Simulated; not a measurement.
## From PBE to G0W0: NiS2 (pentagonal sheet)

Wanted: the fundamental gap of NiS2 (pentagonal sheet) with a many-body correction, and what it costs.

Program: an electronic-structure code. Level of theory: PBE, then G0W0 on it, plane waves, PAW. Results are calculated unless marked as measured.

In doubt: one-shot GW on d or f shells is unsure (step 3), so the values of those runs are not to be relied on.

**1. The starting structure**

The cell holds 6 atoms: 2 Ni and 4 S. Cell: a = 5.219 Å, b = 5.330 Å, c = 25.500 Å, α = 90.0°, β = 90.0°, γ = 90.0°. Vacuum lies along c.

The structure was relaxed with PBE. The runs that relaxed it are not among those shown. The default PAW set here is soft_2. Its files were made with PBE. The Coulomb interaction is cut off across the vacuum.

**2. Bands along the symmetry lines**

Levels along a band path, at the cheap level, show where the edges lie and whether the meshes to come will hold them.

This step: DFT, PBE, plane waves, PAW.

Input file input.yaml:

```yaml
crystal:
  lattice:
    - [5.2194619928, 0.0, 0.0]
    - [0.0, 5.3295523512, 0.0]
    - [0.0, 0.0, 25.5]
  atoms:
    - { symbol: Ni, position: [0.0, 0.0, 0.5] }
    - { symbol: Ni, position: [0.5, 0.5, 0.5] }
    - { symbol: S, position: [0.1173714194, 0.3756028485, 0.4774467022] }
    - { symbol: S, position: [0.8826285806, 0.6243971515, 0.5225532978] }
    - { symbol: S, position: [0.3826285806, 0.8756028485, 0.4774467022] }
    - { symbol: S, position: [0.6173714194, 0.1243971515, 0.5225532978] }
  periodic: [true, true, false]
kpoints:
  mp_grid: { grid: [4, 4, 1] }
  band_path:
    path: [[0, 0, 0], [0.5, 0, 0], [0.5, 0.5, 0], [0, 0.5, 0], [0, 0, 0]]
    npoints: 10
hamiltonian:
  xc: pbe
scf:
  occupations: { method: fermi_dirac, width: 0.02 }
  n_extra_bands: 6
output:
  eigenvalues: true
  write_density: true
  write_potential: true
  elf: true
  volumetric_format: npy
```

On the command line:

```
> dft run input.yaml --threads 8 --pin off --max-ram 17510MiB --backend cpu --events-out ev --progress --plain --runs-dir out
```

Numbers of over 12 decimals in the logs are rounded to 6 here.

The log of the run:

```text
scf.n_extra_bands = 6 over 30 filled bands (N_el = 60.0): the run solves 36 bands
Engine: dft, x86_64-unknown-linux-gnu
Pseudopotentials: kind: paw
Pseudopotential: Ni, paw, valence charge 18, recommended cutoff 420 eV (normal), Ni.paw
Pseudopotential: S, paw, valence charge 6, recommended cutoff 420 eV (normal), S.paw
Functional definition: PBE
  parameter kappa = 0.804
  parameter beta = 0.066725
  exchange = pbe_x(kappa = kappa, mu = beta*pi^2/3)
  correlation = pbe_c(beta = beta)
Crystal: 6 atoms, lattice volume = 709.344 Å³
Basis set: ecut = 420 eV, 13853 PW (Γ)
Bands: 36, of which v1, the nominal top of the filled ones, is band 30 counted from 1 (29 counted from 0)
Symmetry: 4 space group operations
Space group: P21/c (ITA 14), of the structure as read, at distance tolerance 8.9e-5 Å
k-points: 9 of 16
Non-local potential: Ni, projectors of the file, l = 0: 3, l = 1: 2, l = 2: 3, l = 3: 1
Non-local potential: S, projectors of the file, l = 0: 2, l = 1: 2, l = 2: 2
PAW form: soft (Blöchl's): semilocal exchange-correlation on the pseudo side does not see the compensation charge
PAW one-centre angular grid: Ni, 590 points (default); XC on 64 Gauss nodes
PAW one-centre angular grid: S, 110 points (default); XC on 64 Gauss nodes
Initial density: superposition of atomic densities (neutral atoms: chi_scale 0, normalization atom), corrected by the library's trained network
Initial wavefunctions: pseudopotential atomic-orbital guess
Functional: x = pbe(κ = 0.804, μ = 0.219515), c = pbe(β = 0.066725)
SCF iter   1: F=—  HF=-15289.252359 eV  |F-HF|=—  |Δ(HF+E_count)|=         —  Δρ=2.95e-3  dr2=2.14e-2  ethr=1.77e-3  ⟨swp⟩=16.4  Hψ=2356  notcnv=0
preconditioner: auto → Resta (q_TF=auto, 1.808 Å⁻¹)  ε∞=2.5  [insulator: Δε(μ)=0.886 eV  Ē_g=7.581 eV  σ=0.020 eV  W_gap=1.00  n_scr=78 (ndim 8)  ℏωp=9.2 eV  f_vac=0.809  D(μ)=0.00/eV (n_scr^D=0)  ε∞_Penn≈2.5  vacuum switching on, ρ_ref=4.2e-3 e/Å³]
SCF iter   2: F=—  HF=-15289.249771 eV  |F-HF|=—  |Δ(HF+E_count)|=   2.59e-3  Δρ=2.47e-3  dr2=2.28e-2  ethr=3.57e-5  ⟨swp⟩=3.9  Hψ=899  notcnv=0  defer=16
SCF iter   3: F=—  HF=-15289.256955 eV  |F-HF|=—  |Δ(HF+E_count)|=   7.18e-3  Δρ=4.03e-3  dr2=8.78e-2  ethr=3.57e-5  ⟨swp⟩=3.2  Hψ=657  notcnv=0  defer=16  recentre
SCF iter   4: F=—  HF=-15289.247286 eV  |F-HF|=—  |Δ(HF+E_count)|=   9.67e-3  Δρ=2.00e-4  dr2=1.95e-4  ethr=3.57e-5  ⟨swp⟩=3.6  Hψ=703  notcnv=0  defer=16
SCF iter   5: F=—  HF=-15289.247446 eV  |F-HF|=—  |Δ(HF+E_count)|=   1.60e-4  Δρ=1.50e-4  dr2=9.11e-5  ethr=3.24e-7  ⟨swp⟩=3.2  Hψ=743  notcnv=0  defer=16
SCF iter   6: F=—  HF=-15289.247485 eV  |F-HF|=—  |Δ(HF+E_count)|=   3.87e-5  Δρ=1.87e-5  dr2=1.86e-6  ethr=1.52e-7  ⟨swp⟩=2.8  Hψ=534  notcnv=0  defer=16
SCF iter   7: F=—  HF=-15289.247487 eV  |F-HF|=—  |Δ(HF+E_count)|=   1.99e-6  Δρ=5.32e-6  dr2=1.58e-7  ethr=3.10e-9  ⟨swp⟩=3.0  Hψ=693  notcnv=0  defer=16
SCF iter   8: F=-15289.247487 eV  HF=-15289.247487 eV  |F-HF|=9.38e-9  |Δ(HF+E_count)|=   1.72e-7  Δρ=2.32e-6  dr2=1.68e-8  ethr=1.67e-10  ⟨swp⟩=12.3  Hψ=1192  notcnv=0
SCF 1 converged in 8 iterations: F = -15289.247487 eV  dr2 = 1.68e-8
  greatest PAW one-centre occupation: 1.001 electrons in one spin orbital (limit 2), on the Ni atom at site 1 (counted from 0), in its partial waves of l = 1
NSCF: frozen V_eff on 41 k-points
WARN: The output density's exchange-correlation potential varies sharply where the density is thin. Do not read a vacuum level from v_tot or v_xc, or from such a field of the output density. On a cell that repeats whose density bears no net charge and no dipole along the vacuum's axis use v_es (v_loc + v_h of the components); under efield.dipole_correction with no amplitude use v_es + v_field, which holds any externa [...]
SCF converged after 8 iterations
Free energy (F): -15289.247487 eV
Harris-Foulkes:  -15289.247487 eV  (|F-HF|=9.38e-9)
Internal energy: -15289.247487 eV  (E = F + TS)
E sigma→0 (E₀):  -15289.247487 eV
Fermi energy:    -4.884059 eV
--- Per-component energies (eV) ---
  E_band       = -1697.520384
  E_kinetic    = 994.381242
  E_local      = -76550.878006  (includes V_loc(G=0)·N_el)
  E_nonlocal   = 1388.709717
  E_hartree    = 37056.903409
  E_xc         = -556.464477
  E_vxc        = -566.285904  (∫ρ·V_xc dr)
  E_paw        = -5664.269022  (= ΣΔE_a)
  E_vpaw       = -1077.238823  (= ΣTr[D̂ρ^β])
  E_aug_tail   = 0.001024  (compensation charges beyond the density's cutoff)
  E_ewald      = 28042.368627
  E_smearing   = -0.000000  (= −TS)
  E_closure    = -0.000000  (closes the sum)
  Σ components = -15289.247487   (vs F -15289.247487, Δ=0.00e0)
--- Band table (eV; the first three rows and the last of 9) ---
  k-point 0: bands = [... 26 lower, -6.1554, -5.8642, -5.7567, -5.2848, -4.0046, -3.1335, -2.7260, -2.5533, ... 2 higher]
  k-point 1: bands = [... 26 lower, -6.1585, -5.9126, -5.8049, -5.4060, -4.0981, -3.7400, -3.2140, -2.3699, ... 2 higher]
  k-point 2: bands = [... 26 lower, -6.0164, -6.0164, -5.6970, -5.6970, -4.0238, -4.0238, -3.1616, -3.1616, ... 2 higher]
  k-point 8: bands = [... 26 lower, -6.3202, -6.3202, -6.0404, -6.0404, -4.4709, -4.4709, -2.1981, -2.1981, ... 2 higher]
```

Run time: 5 s. Hardware: 8 threads of Intel Xeon 6975P-C (Granite Rapids), shared host; peak memory 1.6 GiB.

Numbers from this step:

* filled bands: 30
* gap: 0.8139 eV
* valence top at: Γ
* conduction bottom at: S
* least direct gap: 1.214 eV
* cell height: 25.5 Å
* thickness between outer atoms: 1.150 Å
* ionisation potential (top face): 5.285 eV
* electron affinity (top face): 4.471 eV

The gap is indirect, with the least direct gap 0.40 eV higher.

Electronic bands along the path, in eV, zero at the top of the highest nominally filled band:

| point | band 27 | band 28 | band 29 | band 30 | band 31 | band 32 | band 33 | band 34 |
| --- | --- | --- | --- | --- | --- | --- | --- | --- |
| Γ | -0.87 | -0.58 | -0.47 | 0.00 | 1.28 | 2.15 | 2.56 | 2.73 |
| halfway | -0.90 | -0.59 | -0.57 | -0.07 | 1.16 | 1.94 | 2.43 | 2.49 |
| X | -0.80 | -0.80 | -0.25 | -0.25 | 1.30 | 1.30 | 2.51 | 2.51 |
| halfway | -0.81 | -0.81 | -0.49 | -0.49 | 1.20 | 1.20 | 2.73 | 2.73 |
| S | -1.04 | -1.04 | -0.76 | -0.76 | 0.81 | 0.81 | 3.09 | 3.09 |
| halfway | -0.73 | -0.73 | -0.67 | -0.67 | 1.00 | 1.00 | 2.63 | 2.63 |
| Y | -0.73 | -0.73 | -0.41 | -0.41 | 1.26 | 1.26 | 2.12 | 2.12 |
| halfway | -0.87 | -0.63 | -0.52 | -0.12 | 1.19 | 1.54 | 2.07 | 2.91 |
| Γ | -0.87 | -0.58 | -0.47 | 0.00 | 1.28 | 2.15 | 2.56 | 2.73 |

ELF in the ca plane at fractional y = 0.000, with atoms of Ni within 0.2 Å of it. It is the smooth field of the valence electrons, not physical close to the nuclei.

Ten even steps from '0' (0.00) to '9' (0.90), each cell a mean:
```
00000000000000000011234542110000000000000000
00000000000000000001222222210000000000000000
00000000000000000000112345532100000000000000
00000000000000000000025788875310000000000000
00000000000000000000125788998521000000000000
00000000000000001234446888999741000000000000
00000000000000013578888888998631000000000000
00000000000000024799988876665310000000000000
00000000000000014799987753211000000000000000
00000000000000002579988742000000000000000000
00000000000000000246777531100000000000000000
00000000000000000012332221110000000000000000
00000000000000000001123432210000000000000000
00000000000000000011235742210000000000000000
```
Columns run along c (16.0 Å, from fractional 0.17 to 0.80 of the cell), rows up along a (5.2 Å). Atoms in or near the plane, at fractional coordinates: Ni at (0.50, 0.00).

Valence density in the ca plane at fractional y = 0.000, with atoms of Ni within 0.2 Å of it. It is the smooth field of the valence electrons, not physical close to the nuclei.

Ten steps, logarithmic in the rise over the least value, from '0' (0 e/Å³) to '9' (45 e/Å³), each cell a mean:
```
00000000000000000000137862000000000000000000
00000000000000000000013431000000000000000000
00000000000000000000001111000000000000000000
00000000000000000000001121100000000000000000
00000000000000000000001122110000000000000000
00000000000000000000011222110000000000000000
00000000000000000000112222100000000000000000
00000000000000000001122211000000000000000000
00000000000000000001222110000000000000000000
00000000000000000001122110000000000000000000
00000000000000000000111100000000000000000000
00000000000000000000012210000000000000000000
00000000000000000000025652000000000000000000
00000000000000000000148973000000000000000000
```
Columns run along c (16.0 Å, from fractional 0.17 to 0.80 of the cell), rows up along a (5.2 Å). Atoms in or near the plane, at fractional coordinates: Ni at (0.50, 0.00).

**3. G0W0 on the 4×4×1 mesh**

Now the one-shot GW correction: screening in the RPA, then the self-energy of the levels asked for.

This step: G0W0 on PBE, plane waves, PAW.

input.yaml, the sections that differ from step 2:

```yaml
kpoints:
  mp_grid: { grid: [4, 4, 1] }
scf:
  occupations: { method: fixed }
  convergence: { dr2_threshold: 1.0e-10 }
gw:
  n_empty_bands: 844
  ecut_chi: 65.0
  qp_bands: [v2, c2]
  qp_kpoints: band_edges
  screening: { model: contour_deformation }
# crystal, hamiltonian: as in step 2
# output: removed
```

The log of the run:

```text
[...]
Crystal: 6 atoms, lattice volume = 709.344 Å³
Basis set: ecut = 420 eV, 13853 PW (Γ)
Bands: 36, of which v1, the nominal top of the filled ones, is band 30 counted from 1 (29 counted from 0)
Symmetry: 4 space group operations
[...]
k-points: 9 of 16
[...]
SCF iter   1: F=—  HF=-15289.251888 eV  |F-HF|=—  |Δ(HF+E_count)|=         —  Δρ=2.93e-3  dr2=2.09e-2  ethr=1.77e-3  ⟨swp⟩=7.7  Hψ=1592  notcnv=0  defer=36
[...]
SCF iter  11: F=-15289.247487 eV  HF=-15289.247487 eV  |F-HF|=2.18e-11  |Δ(HF+E_count)|=  4.73e-11  Δρ=3.19e-8  dr2=6.13e-12  ethr=1.00e-12  ⟨swp⟩=20.0  Hψ=1703  notcnv=0
SCF 1 converged in 11 iterations: F = -15289.247487 eV  dr2 = 6.13e-12
[...]
NSCF: frozen V_eff on 9 k-points
G₀W₀ screening: q 1/9
[... further progress lines ...]
SCF converged after 11 iterations
Free energy (F): -15289.247487 eV
[...]
Internal energy: -15289.247487 eV  (E = F + TS)
E sigma→0 (E₀):  -15289.247487 eV
Fermi energy:    -5.284783 eV
[...]
--- Band table (eV; the first three rows and the last of 9) ---
  k-point 0: bands = [... 26 lower, -6.1554, -5.8641, -5.7567, -5.2848, -4.0045, -3.1334, -2.7259, -2.5533, ... 2 higher]
  k-point 1: bands = [... 26 lower, -6.1584, -5.9126, -5.8048, -5.4059, -4.0980, -3.7400, -3.2140, -2.3699, ... 2 higher]
  k-point 2: bands = [... 26 lower, -6.0164, -6.0164, -5.6969, -5.6969, -4.0237, -4.0237, -3.1616, -3.1616, ... 2 higher]
  k-point 8: bands = [... 26 lower, -6.3202, -6.3202, -6.0403, -6.0403, -4.4709, -4.4709, -2.1981, -2.1981, ... 2 higher]
--- G₀W₀: contour deformation, 7 samples at zero and on the imaginary axis and 1 off it, 16 q-points, 844 empty bands' worth ---
  eigenvalues of the whole cell's RPA ε∞ on this k-mesh (on a slab, of 1 + 4πα/V) = 1.1134, 3.3831, 3.4507; static W/v taken at q = 0 is 0.526296
  gw.qp_kpoints: band_edges: 9 of 9 stored k-points solved, in 1 pass; an edge of the gap read off the rows below is read off those points alone
  `?` marks the rows in doubt; gw_qp.tsv's column doubts and the gw_qp event give each row's grounds
    ik  band        ε_KS         Σx   Σc(E_QP)       V_xc       Z   E_QP_lin       E_QP  E_QP is
     0    29     -5.7567   -38.2977     6.3488   -31.9133  0.5969    -5.7924    -5.7923  root ?
     0    30     -5.2848   -33.9057     5.6104   -28.1382  0.6146    -5.4434    -5.4419  root
     0    31     -4.0045   -24.5155    -1.9175   -27.2126  0.6326    -3.1732    -3.2248  root
     0    32     -3.1334   -10.1201    -4.0940   -14.9342  0.6683    -2.3726    -2.4133  root
     1    29     -5.8048   -37.2351     6.5059   -30.6481  0.5936    -5.8863    -5.8859  root ?
     1    30     -5.4059   -32.3130     5.3213   -26.8254  0.6169    -5.5741    -5.5723  root
     1    31     -4.0980   -23.4901    -2.2603   -26.5762  0.6412    -3.2157    -3.2721  root
     1    32     -3.7400   -17.8137    -2.8521   -21.4168  0.6604    -2.9428    -2.9889  root
     2    29     -5.6969   -31.4312     5.0132   -26.2708  0.6200    -5.8455    -5.8441  root
     2    30     -5.6969   -31.4312     5.0132   -26.2708  0.6200    -5.8455    -5.8441  root
     2    31     -4.0237   -20.3896    -2.9765   -24.2150  0.6500    -3.1120    -3.1748  root
     2    32     -4.0237   -20.3896    -2.9765   -24.2150  0.6500    -3.1120    -3.1748  root
     3    29     -5.8548   -36.2102     6.0792   -30.0739  0.5965    -5.9121    -5.9119  root ?
     3    30     -5.3507   -31.4955     5.0976   -26.2225  0.6217    -5.5281    -5.5261  root
     3    31     -4.1242   -22.0522    -2.3405   -25.1955  0.6459    -3.2691    -3.3213  root
     3    32     -3.3482   -16.3048    -3.3707   -20.4334  0.6476    -2.5352    -2.5904  root
     4    29     -5.8999   -38.7048     7.5610   -31.0144  0.5747    -6.0306    -6.0292  root ?
     4    30     -5.5576   -31.3261     5.1497   -26.0047  0.6169    -5.7313    -5.7293  root
     4    31     -4.0420   -22.0063    -2.7013   -25.5578  0.6427    -3.1291    -3.1919  root
     4    32     -3.8877   -19.8656    -2.7267   -23.3887  0.6543    -3.0360    -3.0913  root
     5    29     -5.9591   -36.3975     6.6020   -29.6931  0.5855    -6.0624    -6.0615  root ?
     5    30     -5.9591   -36.3975     6.6020   -29.6931  0.5855    -6.0624    -6.0615  root ?
     5    31     -4.2807   -22.4257    -2.4884   -25.7927  0.6512    -3.3450    -3.4021  root
     5    32     -4.2807   -22.4257    -2.4884   -25.7927  0.6512    -3.3450    -3.4021  root
     6    29     -5.5387   -32.7308     5.2811   -27.3088  0.6194    -5.6809    -5.6796  root
     6    30     -5.5387   -32.7308     5.2811   -27.3088  0.6194    -5.6809    -5.6796  root
     6    31     -3.9805   -19.2317    -2.9676   -23.0315  0.6528    -3.0918    -3.1483  root
     6    32     -3.9805   -19.2317    -2.9676   -23.0315  0.6528    -3.0918    -3.1483  root
     7    29     -5.7797   -32.7725     5.4909   -27.1437  0.6096    -5.9190    -5.9176  root
     7    30     -5.7797   -32.7725     5.4909   -27.1437  0.6096    -5.9190    -5.9176  root
     7    31     -4.0814   -22.2271    -2.8492   -25.9740  0.6443    -3.1125    -3.1836  root
     7    32     -4.0814   -22.2271    -2.8492   -25.9740  0.6443    -3.1125    -3.1836  root
     8    29     -6.0403   -39.3230     7.7345   -31.4926  0.5627    -6.1369    -6.1362  root ?
     8    30     -6.0403   -39.3230     7.7345   -31.4926  0.5627    -6.1369    -6.1362  root ?
     8    31     -4.4709   -26.1091    -2.0091   -29.0753  0.6431    -3.4536    -3.5138  root
     8    32     -4.4709   -26.1091    -2.0091   -29.0753  0.6431    -3.4536    -3.5138  root
```

Elapsed: 4.3 min, on 8 threads; peak memory 13 GiB; 29 min of CPU time.

Numbers from this step:

| Item | Value |
| --- | --- |
| bands summed | 874 |
| plane waves in the screening matrix | 853 |
| q-points in the mesh | 16 |
| G0W0 gap on the mesh | 1.928 eV |
| k of the valence top | 0, 0, 0 |
| k of the conduction bottom | -0.5, -0.5, 0 |
| starting gap on the mesh | 0.8139 eV |
| Z at the valence top | 0.6146 |
| Z at the conduction bottom | 0.6431 |
| least direct G0W0 gap on the computed points | 2.205 eV |

The gap on the mesh goes from 0.81 eV to 1.93 eV, a correction of +1.11 eV. Between the two edge states, bare exchange in place of the xc potential would open the gap by 8.73 eV, and correlation takes back 7.62 eV.

(Continued in part 2 of 2.)

[Paths, hosts, dates, memory and timing lines, banners, echoed tables and standing remarks are left out of the program output.]

[Logs are printed without paths, hosts, clocks, repeated set-up lines and the standing remarks that a program may print on its own settings, such as how far it seeks lower states.]

[Runs of the session that timed out or met a known fault of the program may be left out.]

[Cells called generated may have been cut or substituted from an entry of the Crystallography Open Database or the Materials Project.]

[Hosts, paths, dates, database ids (printed as entryN), source tags and the programs' standing remarks are cut or masked in the printed files.]
